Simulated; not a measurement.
Cr2W in the C11b ordering: electron–phonon coupling and resistivity. Symmetry: I4/mmm, No. 139, tetragonal system. Conventional cell: a = 2.948 Å, b = 2.948 Å, c = 8.804 Å, α = 90.00°, β = 90.00°, γ = 90.00°. W has 8 Cr at 2.57 Å nearest. Nearest to Cr lie 4 Cr at 2.50 Å and 4 W at 2.57 Å. Farther neighbours are not listed. The calculation used DFT PBEsol, scalar-relativistic, plane waves, PAW, with cutoff 420 eV, 9×9×9 k-mesh, Methfessel-Paxton occupations, smearing width 0.2 eV, 16×16×16 scattering mesh, 3×3×3 q-mesh in one of its runs. The run is PBEsol, q 3×3×3, k 9×9×9, scattering 16×16×16, the coupling constant λ is 0.363 and the log mean phonon energy ħω_log is 25.7 meV. The states at the Fermi level are 0.954 states/eV/spin/cell. The resistivity at 300 K is 9.03, 9.03, 8.27 μΩ cm (xx, yy, zz), the Drude plasma energy is 6.45, 6.45, 6.71 eV (xx, yy, zz) and the resistivity times mean free path is 7.42, 7.42, 6.38 × 10⁻¹⁶ Ω m² (xx, yy, zz). The Hall coefficient at 300 K is 14, 14, 15 (field along x, y, z) × 10⁻¹¹ m³/C. The change between its two finest scattering meshes is λ 2 %, resistivity at 300 K 10 %. The time of that run is 13 min and the mean coupling λ at the supercell's wavevectors, PBEsol, k 10×10×10, width 0.298 eV is 0.512. It took 10 runs, 24 min in all on 4 threads of Intel Xeon Platinum 8375C at 2.90GHz (Ice Lake), shared host (the runs of this entry). On the last rung that gave a resistivity at the base settings (q 3×3×3, k 9×9×9, scattering 16×16×16), Cr2W in the C11b ordering has λ = 0.36 and a phonon-limited resistivity of 8.78 μΩ cm at 300 K. Couplings at a small supercell's wavevectors rest on few pairs of levels; they show trends and are no converged coupling constant. The structure was built from a prototype and need not be the compound's stable phase. The program's warnings: phonon interpolation lacks quadrupole term. No spin–orbit coupling, which matters for W. The structure is a hand-built model. By the run's own test, which takes the component that moves most, the resistivity at 300 K moves by 10 % between its two finest scattering meshes, so it is not converged. In the run quoted no mode is imaginary at the wavevectors of the 3×3×3 mesh; wavevectors off that mesh are interpolated. Only scattering by harmonic phonons counts; impurities, grain boundaries and thermal expansion are left out. The structure was built by hand as an ordered model, and its stability against other phases was not tested.

[Hosts, paths, dates, database ids (printed as entryN), source tags and the programs' standing remarks are cut or masked in the printed files.]
